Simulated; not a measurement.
# Ab initio dynamics of molten K2Si2O5 (108 atoms), part 3 of 5

What local order and mobility does K2Si2O5 (108 atoms) show in DFT dynamics?

Kohn-Sham DFT, PBE, PAW (set soft_2), plane waves.

The cell: 24 K, 60 O and 24 Si. The Brillouin zone is sampled at Γ only, in a cell whose shortest periodic width is 13 Å.

So far. Step 3 (Melting at 3000 K): Over the second half of 870 fs the temperature averages 3085 K with swings of 242 K r.m.s. From first frame to last O has the largest mean square displacement, 7.5 Å² at the end; the farthest move is 6.63 Å. By the end of the lags followed (0.43 ps), the least mobile element has a mean square displacement of 2.1 Å², too little over such short lags to show that the memory of the start is lost. The run spans 0.87 ps, too short for its means to be equilibrium values.

### 5. Liquid at 1350 K

The hot cell is sampled with a Nosé–Hoover thermostat, which disturbs diffusion little, and with stress on.

File input.yaml:

```yaml
crystal:
  lattice:
    - [12.5191, 0.0, 0.0]
    - [0.0, 12.5191, 0.0]
    - [0.0, 0.0, 12.5191]
  atoms:
    - { symbol: K, position: [0.83496, 0.24472, 0.66511] }
    - { symbol: K, position: [0.97109, 0.99158, 0.73187] }
    - { symbol: K, position: [0.01179, 0.00515, 0.00787] }
    - { symbol: K, position: [0.31721, 0.54541, 0.89846] }
    - { symbol: K, position: [0.24718, 0.30228, 0.57719] }
    - { symbol: K, position: [0.51416, 0.45301, 0.70391] }
    - { symbol: K, position: [0.24992, 0.86313, 0.86495] }
    - { symbol: K, position: [0.89424, 0.45059, 0.53342] }
    - { symbol: K, position: [0.62815, 0.77576, 0.39056] }
    - { symbol: K, position: [0.80108, 0.1694, 0.32162] }
    - { symbol: K, position: [0.31238, 0.98696, 0.37491] }
    - { symbol: K, position: [0.37459, 0.59056, 0.33305] }
    - { symbol: K, position: [0.70637, 0.1167, 0.86173] }
    - { symbol: K, position: [0.46755, 0.73111, 0.54945] }
    - { symbol: K, position: [0.47692, 0.86055, 0.09666] }
    - { symbol: K, position: [0.82668, 0.22198, 0.03481] }
    - { symbol: K, position: [0.7448, 0.69734, 0.66958] }
    - { symbol: K, position: [0.68427, 0.00497, 0.59493] }
    - { symbol: K, position: [0.69781, 0.47437, 0.20758] }
    - { symbol: K, position: [0.28961, 0.35957, 0.15646] }
    - { symbol: K, position: [0.39841, 0.1341, 0.84856] }
    - { symbol: K, position: [0.54186, 0.06981, 0.25298] }
    - { symbol: K, position: [0.11673, 0.26739, 0.92928] }
    - { symbol: K, position: [0.17737, 0.74215, 0.17284] }
    - { symbol: O, position: [0.96856, 0.63607, 0.01786] }
    - { symbol: O, position: [0.07188, 0.44919, 0.74652] }
    - { symbol: O, position: [0.375, 0.23108, 0.39266] }
    - { symbol: O, position: [0.17471, 0.95711, 0.72382] }
    - { symbol: O, position: [0.77051, 0.55173, 0.97281] }
    - { symbol: O, position: [0.54473, 0.39481, 0.39391] }
    - { symbol: O, position: [0.11343, 0.5457, 0.56247] }
    - { symbol: O, position: [0.41099, 0.94253, 0.82473] }
    - { symbol: O, position: [0.58885, 0.1889, 0.45612] }
    - { symbol: O, position: [0.65512, 0.36533, 0.58079] }
    - { symbol: O, position: [0.37743, 0.53185, 0.14045] }
    - { symbol: O, position: [0.01297, 0.74293, 0.45725] }
    - { symbol: O, position: [0.9472, 0.44357, 0.93259] }
    - { symbol: O, position: [0.83619, 0.42017, 0.76343] }
    - { symbol: O, position: [0.20855, 0.68092, 0.41083] }
    - { symbol: O, position: [0.9101, 0.12456, 0.53226] }
    - { symbol: O, position: [0.95728, 0.82031, 0.10447] }
    - { symbol: O, position: [0.28904, 0.02436, 0.59046] }
    - { symbol: O, position: [0.46283, 0.72713, 0.79676] }
    - { symbol: O, position: [0.86474, 0.71981, 0.27085] }
    - { symbol: O, position: [0.55474, 0.27456, 0.10507] }
    - { symbol: O, position: [0.81145, 0.93208, 0.2342] }
    - { symbol: O, position: [0.42463, 0.33556, 0.92788] }
    - { symbol: O, position: [0.61454, 0.57108, 0.84782] }
    - { symbol: O, position: [0.07552, 0.18121, 0.36246] }
    - { symbol: O, position: [0.82867, 0.83223, 0.93097] }
    - { symbol: O, position: [0.63029, 0.18445, 0.68569] }
    - { symbol: O, position: [0.35192, 0.83028, 0.66086] }
    - { symbol: O, position: [0.22549, 0.96119, 0.0314] }
    - { symbol: O, position: [0.13913, 0.66286, 0.72733] }
    - { symbol: O, position: [0.27762, 0.52028, 0.70671] }
    - { symbol: O, position: [0.61228, 0.78016, 0.93574] }
    - { symbol: O, position: [0.56455, 0.65123, 0.18595] }
    - { symbol: O, position: [0.12614, 0.88693, 0.31173] }
    - { symbol: O, position: [0.0428, 0.31556, 0.53224] }
    - { symbol: O, position: [0.79284, 0.67934, 0.48022] }
    - { symbol: O, position: [0.57089, 0.85776, 0.69247] }
    - { symbol: O, position: [0.19384, 0.84935, 0.52065] }
    - { symbol: O, position: [0.94015, 0.16556, 0.18247] }
    - { symbol: O, position: [0.66542, 0.95404, 0.03475] }
    - { symbol: O, position: [0.90448, 0.45213, 0.12399] }
    - { symbol: O, position: [0.73976, 0.46254, 0.43378] }
    - { symbol: O, position: [0.98478, 0.5844, 0.38587] }
    - { symbol: O, position: [0.12233, 0.52669, 0.15561] }
    - { symbol: O, position: [0.56925, 0.47756, 0.04258] }
    - { symbol: O, position: [0.2345, 0.16706, 0.73217] }
    - { symbol: O, position: [0.35336, 0.07587, 0.15433] }
    - { symbol: O, position: [0.11541, 0.12513, 0.5675] }
    - { symbol: O, position: [0.77584, 0.76231, 0.09735] }
    - { symbol: O, position: [0.07493, 0.32844, 0.19506] }
    - { symbol: O, position: [0.94213, 0.61342, 0.79317] }
    - { symbol: O, position: [0.97542, 0.80561, 0.69294] }
    - { symbol: O, position: [0.14917, 0.11765, 0.17087] }
    - { symbol: O, position: [0.91349, 0.14675, 0.88074] }
    [... 24 atom lines left out ...]
    - { symbol: Si, position: [0.86854, 0.65037, 0.37855] }
    - { symbol: Si, position: [0.15334, 0.53707, 0.69229] }
    - { symbol: Si, position: [0.53463, 0.6829, 0.88773] }
    - { symbol: Si, position: [0.19728, 0.08612, 0.64976] }
    - { symbol: Si, position: [0.52467, 0.34616, 0.01558] }
    - { symbol: Si, position: [0.12246, 0.81021, 0.40825] }
kpoints:
  mp_grid: { grid: [1, 1, 1] }
hamiltonian:
  xc: pbe
scf:
  occupations: { method: fermi_dirac, width: 0.116 }
output:
  forces: true
  stress: true
md:
  timestep: 1.5
  n_steps: 1700
  ensemble: nvt_nose_hoover
  temperature: 1350
  initial_velocities: maxwell_boltzmann
  seed: 6328
```

Launch:

```sh
> dft run input.yaml --threads 32 --pin off --max-ram 143360MiB --backend cuda --events-out ev --progress --plain --runs-dir out
```

Numbers of over 12 decimals in the logs are rounded to 6 here.

The program printed:

```text
[...]
Warning: output.stress: scf.convergence.dr2_threshold = 1e-7 eV (the SCF's general default) is looser than the 1.08e-8 eV advised for a printed stress (1e-10 eV for each atom of the cell: 108). What an SCF threshold leaves in a stress goes as its square root, and in the free energy as the threshold itself, and one threshold admits the most on a small cell: [...]
[...]
Crystal: 108 atoms, lattice volume = 1962.092 Å³
Basis set: ecut = 420 eV, 38401 PW (Γ), exchange–correlation on 180×180×180 points (8 copies of the dense FFT grid, shifted against one another)
Bands: 447, of which v1, the nominal top of the filled ones, is band 336 counted from 1 (335 counted from 0)
Symmetry: 1 space group operations
k-points: 1
[...]
SCF iter   1: F=—  HF=-86291.505382 eV  |F-HF|=—  |Δ(HF+E_count)|=         —  Δρ=7.25e-3  dr2=2.35e0  ethr=1.77e-3  ⟨swp⟩=6.0  Hψ=1935  notcnv=0  defer=84
[...]
SCF iter   2: F=—  HF=-86292.960295 eV  |F-HF|=—  |Δ(HF+E_count)|=    1.45e0  Δρ=3.76e-2  dr2=6.65e1  ethr=3.50e-4  ⟨swp⟩=2.0  Hψ=778  notcnv=0  defer=94  recentre
[...]
SCF 1 converged in 18 iterations: F = -86291.219955 eV  dr2 = 1.91e-8
[...]
md step   108: t =   162.00 fs  T =  1287.3 K  F+E_penalty+E_count = -86292.61308705 eV  E_kin = 17.804187 eV  conserved = -86272.56123884 eV  P_inst = 3.0486 GPa  (6 SCF iters)
[... from here on, the SCF cycles and remarks between the steps are left out ...]
md step   270: t =   405.00 fs  T =  1302.3 K  F+E_penalty+E_count = -86294.15213034 eV  E_kin = 18.011310 eV  conserved = -86272.56458081 eV  P_inst = 3.3540 GPa  (16 SCF iters)
md step   432: t =   648.00 fs  T =  1349.0 K  F+E_penalty+E_count = -86296.32490887 eV  E_kin = 18.658269 eV  conserved = -86272.55790928 eV  P_inst = 1.2541 GPa  (5 SCF iters)
md step   594: t =   891.00 fs  T =  1297.6 K  F+E_penalty+E_count = -86298.08461012 eV  E_kin = 17.946815 eV  conserved = -86272.56845419 eV  P_inst = 2.4850 GPa  (7 SCF iters)
md step   756: t =  1134.00 fs  T =  1079.6 K  F+E_penalty+E_count = -86299.82325346 eV  E_kin = 14.931534 eV  conserved = -86272.57773337 eV  P_inst = 1.7330 GPa  (7 SCF iters)
md step   918: t =  1377.00 fs  T =  1338.1 K  F+E_penalty+E_count = -86298.89609493 eV  E_kin = 18.507005 eV  conserved = -86272.57543864 eV  P_inst = 0.1682 GPa  (7 SCF iters)
md step  1080: t =  1620.00 fs  T =  1445.5 K  F+E_penalty+E_count = -86298.99045593 eV  E_kin = 19.992973 eV  conserved = -86272.55988246 eV  P_inst = 0.3494 GPa  (10 SCF iters)
md step  1242: t =  1863.00 fs  T =  1040.1 K  F+E_penalty+E_count = -86298.33521483 eV  E_kin = 14.385079 eV  conserved = -86272.57924353 eV  P_inst = 1.9350 GPa  (5 SCF iters)
md step  1404: t =  2106.00 fs  T =  1454.1 K  F+E_penalty+E_count = -86301.59926472 eV  E_kin = 20.110808 eV  conserved = -86272.58597147 eV  P_inst = 1.1817 GPa  (6 SCF iters)
md step  1476: t =  2214.00 fs  T =  1332.7 K  F+E_penalty+E_count = -86301.92693582 eV  E_kin = 18.431969 eV  conserved = -86272.59228961 eV  P_inst = 1.8991 GPa  (6 SCF iters)
md step  1494: t =  2241.00 fs  T =  1310.4 K  F+E_penalty+E_count = -86302.03340904 eV  E_kin = 18.123313 eV  conserved = -86272.57882494 eV  P_inst = 0.7308 GPa  (5 SCF iters)
md step  1512: t =  2268.00 fs  T =  1244.6 K  F+E_penalty+E_count = -86301.43177826 eV  E_kin = 17.213753 eV  conserved = -86272.57428549 eV  P_inst = 2.5413 GPa  (5 SCF iters)
md step  1530: t =  2295.00 fs  T =  1367.1 K  F+E_penalty+E_count = -86303.32424648 eV  E_kin = 18.907773 eV  conserved = -86272.58620146 eV  P_inst = 1.2721 GPa  (11 SCF iters)
md step  1548: t =  2322.00 fs  T =  1416.6 K  F+E_penalty+E_count = -86304.18243709 eV  E_kin = 19.592214 eV  conserved = -86272.58561647 eV  P_inst = 0.8084 GPa  (6 SCF iters)
md step  1566: t =  2349.00 fs  T =  1363.3 K  F+E_penalty+E_count = -86303.67507536 eV  E_kin = 18.854966 eV  conserved = -86272.58599839 eV  P_inst = 1.0128 GPa  (6 SCF iters)
md step  1584: t =  2376.00 fs  T =  1337.0 K  F+E_penalty+E_count = -86303.51659919 eV  E_kin = 18.491865 eV  conserved = -86272.58028989 eV  P_inst = 1.5797 GPa  (6 SCF iters)
md step  1602: t =  2403.00 fs  T =  1256.7 K  F+E_penalty+E_count = -86302.52003009 eV  E_kin = 17.381155 eV  conserved = -86272.58903126 eV  P_inst = 1.4226 GPa  (6 SCF iters)
md step  1620: t =  2430.00 fs  T =  1364.9 K  F+E_penalty+E_count = -86303.92951317 eV  E_kin = 18.877684 eV  conserved = -86272.58288604 eV  P_inst = 0.7666 GPa  (10 SCF iters)
md step  1638: t =  2457.00 fs  T =  1385.6 K  F+E_penalty+E_count = -86304.13418413 eV  E_kin = 19.164192 eV  conserved = -86272.58996836 eV  P_inst = 1.9757 GPa  (5 SCF iters)
md step  1656: t =  2484.00 fs  T =  1258.0 K  F+E_penalty+E_count = -86302.35342478 eV  E_kin = 17.399860 eV  conserved = -86272.58263213 eV  P_inst = 1.6010 GPa  (6 SCF iters)
md step  1674: t =  2511.00 fs  T =  1325.4 K  F+E_penalty+E_count = -86303.21473222 eV  E_kin = 18.331645 eV  conserved = -86272.58320171 eV  P_inst = 1.5473 GPa  (6 SCF iters)
md step  1692: t =  2538.00 fs  T =  1342.6 K  F+E_penalty+E_count = -86303.35031589 eV  E_kin = 18.568995 eV  conserved = -86272.58468090 eV  P_inst = 1.2166 GPa  (6 SCF iters)
md step  1699: t =  2548.50 fs  T =  1316.8 K  F+E_penalty+E_count = -86302.95490798 eV  E_kin = 18.212726 eV  conserved = -86272.58056517 eV  P_inst = 1.0718 GPa  (5 SCF iters)
md step  1700: t =  2550.00 fs  T =  1323.0 K  F+E_penalty+E_count = -86303.04157596 eV  E_kin = 18.297700 eV  conserved = -86272.58767940 eV  P_inst = 1.0667 GPa  (10 SCF iters)
SCF converged after 10 iterations
Free energy (F): -86303.041576 eV
[...]
Internal energy: -86302.973903 eV  (E = F + TS)
E sigma→0 (E₀):  -86303.007740 eV
Entropy (-TS):   -0.067673 eV (-0.627 meV/atom)
Fermi energy:    5.369431 eV
[...]
--- Forces (eV/Å), atoms counted from 1 ---
[... 108 lines of forces left out ...]
  max |Σ_I F_I| component: 6.14e-5 eV/Å
--- Stress (GPa, compression-positive) ---
       -0.256666       1.437407      -2.192206
        1.437407       0.088329       1.397000
       -2.192205       1.397000       0.352151
  P = ⅓ Tr σ = 0.0613 GPa (0.613 kbar)
--- MD trajectory: 1700 steps, t = 0.0 → 2550.0 fs ---
[...]
conserved energy: peak-to-peak 6.973e-2 eV (6.457e-4 eV/atom) over 2550.0 fs
```

Wall time 11 min (1 × NVIDIA GB200 with 32 threads of Arm Neoverse V2, shared host); peak memory 1.5 GiB; 62 min of CPU time.

That memory is the host's.

The program notes that the SCF threshold is loose for the stress.

The trajectory, sampled:

```
time (fs)  T (K)  potential (meV/atom)  conserved (meV/atom)
      0.0   1350                   0.0                  0.00
    189.0   1290                 -23.5                 -0.09
    346.5   1352                 -37.7                 -0.10
    513.0   1515                 -52.0                 -0.15
    694.5   1299                 -48.2                 -0.36
    864.0   1341                 -68.2                 -0.21
   1042.5   1223                 -89.0                 -0.26
   1215.0   1273                 -82.4                 -0.30
   1377.0   1338                 -71.1                 -0.25
   1539.0   1614                 -89.4                 -0.33
   1728.0   1356                 -93.4                 -0.35
   1863.0   1040                 -65.9                 -0.29
   2052.0   1407                 -83.4                 -0.07
   2214.0   1333                 -99.1                 -0.41
   2376.0   1337                -113.9                 -0.30
   2550.0   1323                -109.5                 -0.36
```

Mean square displacement from the first frame to the last: K 7.1 Å², O 1.9 Å², Si 1.2 Å².

Table of mean square displacement by time lag:

```
time lag (fs)  K (Å²)  O (Å²)  Si (Å²)
            2  2.2e-4  4.5e-4   2.5e-4
           54   0.246   0.235    0.101
          106   0.711   0.451    0.211
          160    1.13   0.643    0.322
          213    1.45   0.791    0.413
          266    1.71   0.898    0.487
          320    1.93   0.995    0.543
          372    2.08    1.07    0.585
          426    2.19    1.13    0.608
          478    2.26    1.16    0.621
          531    2.33    1.17    0.625
          585    2.41    1.19    0.627
          638    2.48    1.20    0.631
          690    2.55    1.21    0.634
          744    2.63    1.21    0.636
          796    2.71    1.23    0.649
          850    2.79    1.26    0.674
          903    2.86    1.29    0.705
          956    2.94    1.34    0.743
         1010    3.05    1.40    0.794
         1062    3.15    1.47    0.847
         1114    3.26    1.53    0.887
         1168    3.38    1.57    0.915
         1221    3.50    1.59    0.932
         1275    3.62    1.63    0.955
```

The vibrational density of states has structure finer than the step of the table below, so its rows give means over 50 cm⁻¹, whole bins alone (the curve runs from 0 to 1495 cm⁻¹). Peaks (cm⁻¹: height): K 73.5: 1.68; O 98.0: 1.06, 187.9: 0.939, 228.7: 1.03, 302.3: 1.03, 441.2: 0.748, 588.2: 0.48, 833.3: 0.364; Si 49.0: 0.346, 81.7: 0.343, 326.8: 0.327, 384.0: 0.278, 433.0: 0.243, 588.2: 0.259, 620.9: 0.282.

From 1361 steps of 1.5 fs, resolution about 16 cm-1. Vibrational density of states against wavenumber; means over each step; values in 1e-3 per cm⁻¹:

```
wavenumber (cm⁻¹)        K        O       Si
               50     1.43    0.784    0.299
              100     1.50    0.982    0.303
              150     1.09    0.693    0.204
              200    0.347    0.845    0.196
              250    0.139    0.946    0.189
              300   0.0664    0.933    0.248
              350   0.0330    0.655    0.256
              400   0.0180    0.575    0.223
              450   0.0121    0.568    0.212
              500  0.00546    0.386    0.184
              550  0.00447    0.362    0.181
              600  0.00257    0.395    0.230
              650  0.00135    0.276    0.220
              700   8.8e-4    0.194    0.180
              750   6.6e-4    0.228    0.176
              800   4.6e-4    0.255    0.116
              850   2.9e-4    0.277    0.107
              900   2.6e-4    0.266    0.104
              950   2.1e-4    0.279    0.113
             1000   1.7e-4    0.245    0.136
             1050   1.1e-4    0.242    0.148
             1100   8.0e-5    0.150   0.0973
             1150   4.3e-5   0.0516   0.0356
             1200   2.4e-5   0.0206   0.0124
             1250   1.8e-5   0.0143  0.00657
             1300   1.3e-5   0.0103  0.00475
             1350   8.5e-6  0.00658  0.00333
             1400   5.4e-6  0.00564  0.00309
             1450   3.3e-6  0.00533  0.00235
```

Over the second half of 2550 fs the temperature averages 1354 K with swings of 95 K r.m.s. The conserved energy stays within 0.65 meV/atom, peak to peak. From first frame to last K has the largest mean square displacement, 7.1 Å² at the end; the farthest move is 6.22 Å. By the end of the lags followed (1.27 ps), the least mobile element has a mean square displacement of 0.95 Å². The potential energy still drifts by -27 meV/atom between the last two quarters, so the cell isn't at equilibrium and its averages are those of a relaxing fluid. The slope of the later half of the mean square displacement gives diffusion coefficients of about 2.9e-5 cm²/s (K); over so short a run these are rough. The vibrational density of states (K) has its highest peak at 73.5 cm⁻¹. The run spans 2.55 ps, short against slow rearrangements.

[end of part 3 of 5]

[Logs are printed without paths, hosts, clocks, repeated set-up lines and the standing remarks that a program may print on its own settings, such as how far it seeks lower states.]

[Hosts, paths, dates, database ids (printed as entryN), source tags and the programs' standing remarks are cut or masked in the printed files.]
